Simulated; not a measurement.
# Work function of Cr(110): what the settings cost and change, part 2 of 2

Aim: the work function of Cr(110) against thickness and vacuum, with the cost.

Plane-wave DFT, PBE, built-in PAW.

So far, work function, upper face (eV): step 2 (run, setting 1 layer) 5.06; step 4 (run, 3 atoms) 4.89; step 5 (slab, 4 atoms) 4.91; step 6 (slab, 5 atoms) 4.89; step 7 (run, 6 atoms) 4.88.

### Step 8. Slab, 8 atoms

System of this step: Cr(110). The cell holds 8 atoms: 8 Cr. Its edges and angles: a = 2.494 Å, b = 2.494 Å, c = 32.255 Å, α = 90.0°, β = 90.0°, γ = 70.5°. Vacuum lies along c.

The input, input.yaml:

```yaml
crystal:
  lattice:
    - [2.0364675298, -1.44, 0.0]
    - [2.0364675298, 1.44, 0.0]
    - [0.0, 0.0, 32.2552727087]
  atoms:
    - { symbol: Cr, position: [0.0, 0.0, 0.2790241484] }
    - { symbol: Cr, position: [0.5, 0.5, 0.342160106] }
    - { symbol: Cr, position: [0.0, 0.0, 0.4052960636] }
    - { symbol: Cr, position: [0.5, 0.5, 0.4684320212] }
    - { symbol: Cr, position: [0.0, 0.0, 0.5315679788] }
    - { symbol: Cr, position: [0.5, 0.5, 0.5947039364] }
    - { symbol: Cr, position: [0.0, 0.0, 0.657839894] }
    - { symbol: Cr, position: [0.5, 0.5, 0.7209758516] }
kpoints:
  mp_grid: { grid: [17, 17, 1] }
hamiltonian:
  xc: pbe
scf:
  occupations: { method: fermi_dirac, width: 0.1 }
  convergence: { dr2_threshold: 1.0e-09 }
efield:
  axis: 3
  dipole_correction: true
  ramp_position: 0.97
  ramp_width: 0.06
output:
  write_potential: true
  write_density: true
  volumetric_format: npy
```

Run with:

```sh
dft run input.yaml --threads 2 --pin off --max-ram 3072MiB --backend cpu --events-out ev --progress --plain --runs-dir out
```

Numbers of over 12 decimals in the logs are rounded to 6 here.

Log:

```text
[...]
Crystal: 8 atoms, lattice volume = 189.178 Å³
Basis set: ecut = 420 eV, 3681 PW (Γ)
Bands: 68, of which v1, the nominal top of the filled ones, is band 56 counted from 1 (55 counted from 0)
Symmetry: 4 space group operations
k-points: 81 of 289
[...]
k-point 0: bands = [... 52 lower, 6.2467, 6.2544, 6.3456, 6.6277, 6.8694, 7.0819, 7.5116, 7.6597, ... 20 higher]
  k-point 1: bands = [... 52 lower, 6.1940, 6.3014, 6.4113, 6.6716, 6.7415, 7.1532, 7.2794, 7.5352, ... 20 higher]
  k-point 2: bands = [... 52 lower, 6.1511, 6.3236, 6.5212, 6.5408, 6.8488, 6.8490, 7.0216, 7.4129, ... 20 higher]
  k-point 80: bands = [... 52 lower, 7.6124, 7.6583, 7.6730, 7.8670, 7.9294, 8.1078, 8.1922, 8.2729, ... 20 higher]
[key lines of the parts left out:]
SCF converged after 12 iterations
Free energy (F): -27019.478377 eV
Fermi energy:    7.119827 eV
Dipole field:    D = -0.000001 V/Å  (p = -0.000001 e·Å, saw-weighted, corrected)
Work function:   Φ+ = 4.8827 eV   Φ− = 4.8826 eV
```

Elapsed: 2.6 min, on 2 threads of AMD EPYC 7R43, shared host; peak memory 1.4 GiB; 4.5 min of CPU time.

The work function is 4.883 eV, -0.002 eV from the run “6 layers”, at 1.4 times its CPU time.

### Step 9. Run, 10 atoms

System of this step: Cr(110). The cell holds 10 atoms: 10 Cr. Its edges and angles: a = 2.494 Å, b = 2.494 Å, c = 36.328 Å, α = 90.0°, β = 90.0°, γ = 70.5°. Vacuum lies along c.

input.yaml, the sections that differ from step 8:

```yaml
crystal:
  lattice:
    - [2.0364675298, -1.44, 0.0]
    - [2.0364675298, 1.44, 0.0]
    - [0.0, 0.0, 36.3282077684]
  atoms:
    - { symbol: Cr, position: [0.0, 0.0, 0.247741371] }
    - { symbol: Cr, position: [0.5, 0.5, 0.3037988441] }
    - { symbol: Cr, position: [0.0, 0.0, 0.3598563172] }
    - { symbol: Cr, position: [0.5, 0.5, 0.4159137903] }
    - { symbol: Cr, position: [0.0, 0.0, 0.4719712634] }
    - { symbol: Cr, position: [0.5, 0.5, 0.5280287366] }
    - { symbol: Cr, position: [0.0, 0.0, 0.5840862097] }
    - { symbol: Cr, position: [0.5, 0.5, 0.6401436828] }
    - { symbol: Cr, position: [0.0, 0.0, 0.6962011559] }
    - { symbol: Cr, position: [0.5, 0.5, 0.752258629] }
# kpoints, hamiltonian, scf, efield, output: as in step 8
```

Log:

```text
[...]
Crystal: 10 atoms, lattice volume = 213.066 Å³
Basis set: ecut = 420 eV, 4151 PW (Γ)
Bands: 84, of which v1, the nominal top of the filled ones, is band 70 counted from 1 (69 counted from 0)
Symmetry: 4 space group operations
k-points: 81 of 289
[...]
k-point 0: bands = [... 66 lower, 7.5461, 7.6119, 7.7972, 7.8639, 8.1049, 8.4333, 8.5109, 8.9395, ... 24 higher]
  k-point 1: bands = [... 66 lower, 7.6057, 7.6621, 7.7242, 7.8747, 8.1909, 8.2280, 8.6051, 8.6440, ... 24 higher]
  k-point 2: bands = [... 66 lower, 7.4709, 7.7470, 7.8300, 7.8569, 8.0585, 8.1541, 8.2643, 8.4360, ... 24 higher]
  k-point 80: bands = [... 66 lower, 8.9189, 8.9220, 9.0973, 9.2433, 9.2567, 9.3350, 9.3523, 9.4686, ... 24 higher]
[key lines of the parts left out:]
SCF converged after 12 iterations
Free energy (F): -33774.955087 eV
Fermi energy:    8.418062 eV
Dipole field:    D = -0.000011 V/Å  (p = -0.000013 e·Å, saw-weighted, corrected)
Work function:   Φ+ = 4.8842 eV   Φ− = 4.8838 eV
```

Wall time 3.7 min (2 threads); peak memory 1.9 GiB.

The work function is 4.884 eV, +0.002 eV from the run “8 layers”, at 1.5 times its CPU time.

### Step 10. Run, 13 atoms

System of this step: Cr(110). The cell holds 13 atoms: 13 Cr. Its edges and angles: a = 2.494 Å, b = 2.494 Å, c = 42.438 Å, α = 90.0°, β = 90.0°, γ = 70.5°. Vacuum lies along c.

input.yaml, the sections that differ from step 9:

```yaml
crystal:
  lattice:
    - [2.0364675298, -1.44, 0.0]
    - [2.0364675298, 1.44, 0.0]
    - [0.0, 0.0, 42.4376103578]
  atoms:
    - { symbol: Cr, position: [0.0, 0.0, 0.2120760317] }
    - { symbol: Cr, position: [0.5, 0.5, 0.2600633598] }
    - { symbol: Cr, position: [0.0, 0.0, 0.3080506878] }
    - { symbol: Cr, position: [0.5, 0.5, 0.3560380159] }
    - { symbol: Cr, position: [0.0, 0.0, 0.4040253439] }
    - { symbol: Cr, position: [0.5, 0.5, 0.452012672] }
    - { symbol: Cr, position: [0.0, 0.0, 0.5] }
    - { symbol: Cr, position: [0.5, 0.5, 0.547987328] }
    - { symbol: Cr, position: [0.0, 0.0, 0.5959746561] }
    - { symbol: Cr, position: [0.5, 0.5, 0.6439619841] }
    - { symbol: Cr, position: [0.0, 0.0, 0.6919493122] }
    - { symbol: Cr, position: [0.5, 0.5, 0.7399366402] }
    - { symbol: Cr, position: [0.0, 0.0, 0.7879239683] }
# kpoints, hamiltonian, scf, efield, output: as in step 9
```

Log:

```text
[...]
Crystal: 13 atoms, lattice volume = 248.898 Å³
Basis set: ecut = 420 eV, 4823 PW (Γ)
Bands: 110, of which v1, the nominal top of the filled ones, is band 91 counted from 1 (90 counted from 0)
Symmetry: 4 space group operations
k-points: 81 of 289
[...]
k-point 1: bands = [... 87 lower, 9.1049, 9.1411, 9.2555, 9.4539, 9.5234, 9.7204, 9.9098, 10.0466, ... 34 higher]
  k-point 2: bands = [... 87 lower, 9.1007, 9.2820, 9.3016, 9.4365, 9.4437, 9.6274, 9.6756, 9.7556, ... 34 higher]
  k-point 80: bands = [... 87 lower, 10.3933, 10.4961, 10.5318, 10.6917, 10.7988, 10.8053, 10.8203, 10.8763, ... 34 higher]
[key lines of the parts left out:]
SCF converged after 12 iterations
Free energy (F): -43908.170773 eV
Fermi energy:    9.899118 eV
Dipole field:    D = 0.000001 V/Å  (p = 0.000001 e·Å, saw-weighted, corrected)
Work function:   Φ+ = 4.8840 eV   Φ− = 4.8839 eV
```

The job ended after 9.9 min (2 threads; peak memory 2.7 GiB; 14 min of CPU time).

The work function is 4.884 eV, -0.000 eV from the run “10 layers”, at 1.9 times its CPU time.

### Step 11. Slab, 7 atoms

System of this step: Cr(110). The cell holds 7 atoms: 7 Cr. Cell: a = 2.494 Å, b = 2.494 Å, c = 22.219 Å, α = 90.0°, β = 90.0°, γ = 70.5°. Vacuum lies along c.

input.yaml, the sections that differ from step 10:

```yaml
crystal:
  lattice:
    - [2.0364675298, -1.44, 0.0]
    - [2.0364675298, 1.44, 0.0]
    - [0.0, 0.0, 22.2188051789]
  atoms:
    - { symbol: Cr, position: [0.0, 0.0, 0.2250346029] }
    - { symbol: Cr, position: [0.5, 0.5, 0.3166897353] }
    - { symbol: Cr, position: [0.0, 0.0, 0.4083448676] }
    - { symbol: Cr, position: [0.5, 0.5, 0.5] }
    - { symbol: Cr, position: [0.0, 0.0, 0.5916551324] }
    - { symbol: Cr, position: [0.5, 0.5, 0.6833102647] }
    - { symbol: Cr, position: [0.0, 0.0, 0.7749653971] }
# kpoints, hamiltonian, scf, efield, output: as in step 10
```

Log:

```text
[...]
Crystal: 7 atoms, lattice volume = 130.314 Å³
Basis set: ecut = 420 eV, 2513 PW (Γ)
Bands: 59, of which v1, the nominal top of the filled ones, is band 49 counted from 1 (48 counted from 0)
Symmetry: 4 space group operations
k-points: 81 of 289
[...]
k-point 1: bands = [... 45 lower, 9.4490, 9.5591, 9.6885, 9.8202, 10.0709, 10.4582, 10.6408, 10.8057, ... 16 higher]
  k-point 2: bands = [... 45 lower, 9.3894, 9.4775, 9.7422, 9.8602, 10.0262, 10.2310, 10.3257, 10.8903, ... 16 higher]
  k-point 80: bands = [... 45 lower, 10.6626, 10.9009, 11.0454, 11.0623, 11.2501, 11.3224, 11.3820, 11.7865, ... 16 higher]
[key lines of the parts left out:]
SCF converged after 13 iterations
Free energy (F): -23641.742612 eV
Fermi energy:    10.381653 eV
Dipole field:    D = -0.000000 V/Å  (p = -0.000000 e·Å, saw-weighted, corrected)
Work function:   Φ+ = 4.8716 eV (in doubt: plateau slope 6.0e-2 eV/Å)   Φ− = 4.8750 eV (in doubt: plateau slope 4.2e-2 eV/Å)
```

The job ended after 3.1 min (2 threads; peak memory 0.97 GiB; 3.8 min of CPU time).

The work function is 4.872 eV. The program marks this work function as in doubt.

### Step 12. Slab, 7 atoms (run 2)

The cell differs from the one that the last finished run ended in (c 22.219 → 26.219 Å).

input.yaml, the sections that differ from step 11:

```yaml
crystal:
  lattice:
    - [2.0364675298, -1.44, 0.0]
    - [2.0364675298, 1.44, 0.0]
    - [0.0, 0.0, 26.2188051789]
  atoms:
    - { symbol: Cr, position: [0.0, 0.0, 0.2669839435] }
    - { symbol: Cr, position: [0.5, 0.5, 0.3446559623] }
    - { symbol: Cr, position: [0.0, 0.0, 0.4223279812] }
    - { symbol: Cr, position: [0.5, 0.5, 0.5] }
    - { symbol: Cr, position: [0.0, 0.0, 0.5776720188] }
    - { symbol: Cr, position: [0.5, 0.5, 0.6553440377] }
    - { symbol: Cr, position: [0.0, 0.0, 0.7330160565] }
# kpoints, hamiltonian, scf, efield, output: as in step 11
```

Log:

```text
[...]
Crystal: 7 atoms, lattice volume = 153.774 Å³
Basis set: ecut = 420 eV, 2981 PW (Γ)
Bands: 59, of which v1, the nominal top of the filled ones, is band 49 counted from 1 (48 counted from 0)
Symmetry: 4 space group operations
k-points: 81 of 289
[...]
k-point 0: bands = [... 45 lower, 7.1500, 7.1780, 7.3037, 7.6251, 7.6653, 8.2302, 8.3543, 8.8479, ... 16 higher]
  k-point 1: bands = [... 45 lower, 7.1209, 7.2311, 7.3603, 7.4903, 7.7427, 8.1334, 8.3127, 8.4750, ... 16 higher]
  k-point 2: bands = [... 45 lower, 7.0613, 7.1487, 7.4140, 7.5319, 7.6991, 7.9014, 7.9986, 8.5613, ... 16 higher]
  k-point 80: bands = [... 45 lower, 8.3345, 8.5727, 8.7172, 8.7341, 8.9220, 8.9942, 9.0538, 9.4584, ... 16 higher]
[key lines of the parts left out:]
SCF converged after 13 iterations
Free energy (F): -23641.742545 eV
Fermi energy:    8.053529 eV
Dipole field:    D = 0.000000 V/Å  (p = 0.000000 e·Å, saw-weighted, corrected)
Work function:   Φ+ = 4.8806 eV   Φ− = 4.8806 eV
```

It took 5.5 min on 2 threads; peak memory 1.1 GiB; 5.3 min of CPU time.

The work function is 4.881 eV, +0.009 eV from the run “7 layers, 10 Å of vacuum”, at 1.4 times its CPU time.

### Step 13. Run, 7 atoms

The cell differs from the one that the last finished run ended in (c 26.219 → 38.219 Å).

input.yaml, the sections that differ from step 12:

```yaml
crystal:
  lattice:
    - [2.0364675298, -1.44, 0.0]
    - [2.0364675298, 1.44, 0.0]
    - [0.0, 0.0, 38.2188051789]
  atoms:
    - { symbol: Cr, position: [0.0, 0.0, 0.340146688] }
    - { symbol: Cr, position: [0.5, 0.5, 0.3934311253] }
    - { symbol: Cr, position: [0.0, 0.0, 0.4467155627] }
    - { symbol: Cr, position: [0.5, 0.5, 0.5] }
    - { symbol: Cr, position: [0.0, 0.0, 0.5532844373] }
    - { symbol: Cr, position: [0.5, 0.5, 0.6065688747] }
    - { symbol: Cr, position: [0.0, 0.0, 0.659853312] }
# kpoints, hamiltonian, scf, efield, output: as in step 12
```

Log:

```text
[...]
Crystal: 7 atoms, lattice volume = 224.154 Å³
Basis set: ecut = 420 eV, 4365 PW (Γ)
Bands: 59, of which v1, the nominal top of the filled ones, is band 49 counted from 1 (48 counted from 0)
Symmetry: 4 space group operations
k-points: 81 of 289
[...]
k-point 0: bands = [... 45 lower, 3.0890, 3.1170, 3.2427, 3.5641, 3.6043, 4.1692, 4.2934, 4.7869, ... 16 higher]
  k-point 1: bands = [... 45 lower, 3.0599, 3.1700, 3.2993, 3.4293, 3.6817, 4.0725, 4.2517, 4.4140, ... 16 higher]
  k-point 2: bands = [... 45 lower, 3.0003, 3.0877, 3.3530, 3.4709, 3.6381, 3.8404, 3.9376, 4.5003, ... 16 higher]
  k-point 80: bands = [... 45 lower, 4.2735, 4.5117, 4.6562, 4.6731, 4.8609, 4.9332, 4.9928, 5.3973, ... 16 higher]
[key lines of the parts left out:]
SCF converged after 13 iterations
Free energy (F): -23641.742533 eV
Fermi energy:    3.992522 eV
Dipole field:    D = -0.000000 V/Å  (p = -0.000000 e·Å, saw-weighted, corrected)
Work function:   Φ+ = 4.8805 eV   Φ− = 4.8805 eV
```

Elapsed: 6.7 min, on 2 threads; peak memory 1.4 GiB; 6 min of CPU time.

The work function is 4.881 eV, -0.000 eV from the run “7 layers, 14 Å of vacuum”, at 1.1 times its CPU time.

### Step 14. The series together

Times are for 2 threads of AMD EPYC 7R43, shared host. The series side by side:

```
no.                   setting  work function, upper face (eV)     time  memory (GiB)
  1                   1 layer                           5.059    9.9 s          0.48
  2                  2 layers                           4.802     30 s          0.52
  3                  3 layers                           4.887     48 s          0.63
  4                  4 layers                           4.912     73 s          0.75
  5                  5 layers                           4.886  1.8 min          0.88
  6                  6 layers                           4.885    2 min           1.1
  7                  8 layers                           4.883  2.6 min           1.4
  8                 10 layers                           4.884  3.7 min           1.9
  9                 13 layers                           4.884  9.9 min           2.7
 10  7 layers, 10 Å of vacuum                           4.872  3.1 min          0.97
 11  7 layers, 14 Å of vacuum                           4.881  5.5 min           1.1
 12  7 layers, 26 Å of vacuum                           4.881  6.7 min           1.4
```

### Step 15. The same run with other settings

System of this step: Cr(110) monolayer. The cell holds 1 atom: 1 Cr. Cell: a = 2.494 Å, b = 2.494 Å, c = 18.000 Å, α = 90.0°, β = 90.0°, γ = 70.5°. Vacuum lies along c.

An input spoilt on purpose, to show how the run answers: it repeats the earlier run “1 layer” with efield.amplitude to 0 and efield.dipole_correction from true to false, and scf.max_iter set to 100; its output block differs too.

input.yaml, the sections that differ from step 13:

```yaml
crystal:
  lattice:
    - [2.0364675298, -1.44, 0.0]
    - [2.0364675298, 1.44, 0.0]
    - [0.0, 0.0, 18.0]
  atoms:
    - { symbol: Cr, position: [0.0, 0.0, 0.5] }
scf:
  occupations: { method: fermi_dirac, width: 0.1 }
  convergence: { dr2_threshold: 1.0e-09 }
  max_iter: 100
efield:
  axis: 3
  dipole_correction: false
  ramp_position: 0.97
  ramp_width: 0.06
  amplitude: 0
# kpoints, hamiltonian, output: as in step 13
```

Log:

```text
Error: invalid value for `efield.amplitude`: is zero with dipole_correction: false — the section would apply nothing; set a non-zero amplitude, enable dipole_correction, or remove the block
```

The job ended after 0.05 s (2 threads; peak memory 0.06 GiB).

The program refused the input before any cycle.

The program's message: “Error: invalid value for `efield.amplitude`: is zero with dipole_correction: false — the section would apply nothing; set a non-zero amplitude, enable dipole_correction, or remove the block”

The fault put into the input: a field block that applies nothing.

### Step 16. What came out

```json
{
  "work function, 1 layer": "5.059 eV",
  "work function, 2 layers": "4.802 eV",
  "work function, 6 layers": "4.885 eV",
  "work function, 13 layers": "4.884 eV"
}
```

**Reading.** The thickest slab gives 4.88 eV, and the settings tried spread the value from 4.80 to 5.06 eV. At 18 Å of vacuum, the slabs from 3 layers on stay within 0.03 eV of the thickest. Going from 10 to 26 Å of vacuum moves it by 0.009 eV. The program marks the value as in doubt in “7 layers, 10 Å of vacuum”. The ladder's slabs use the tabulated experimental lattice constant (two decimals; a low-temperature value for the alkali metals). The main runs have no spin polarisation; a magnetic state could lie lower and would change these results. In 1 run of the series (7 layers, 10 Å of vacuum) the program warns that electrons reach the sawtooth's ramp, which makes dipole and work function less sure.

[Logs are printed without paths, hosts, clocks, repeated set-up lines and the standing remarks that a program may print on its own settings, such as how far it seeks lower states.]

[Hosts, paths, dates, database ids (printed as entryN), source tags and the programs' standing remarks are cut or masked in the printed files.]

[Maps of the electrostatic potential energy from the program leave out the sawtooth potential of an applied field or a dipole correction, so their vacuum need not be flat; planar profiles and work functions include it.]
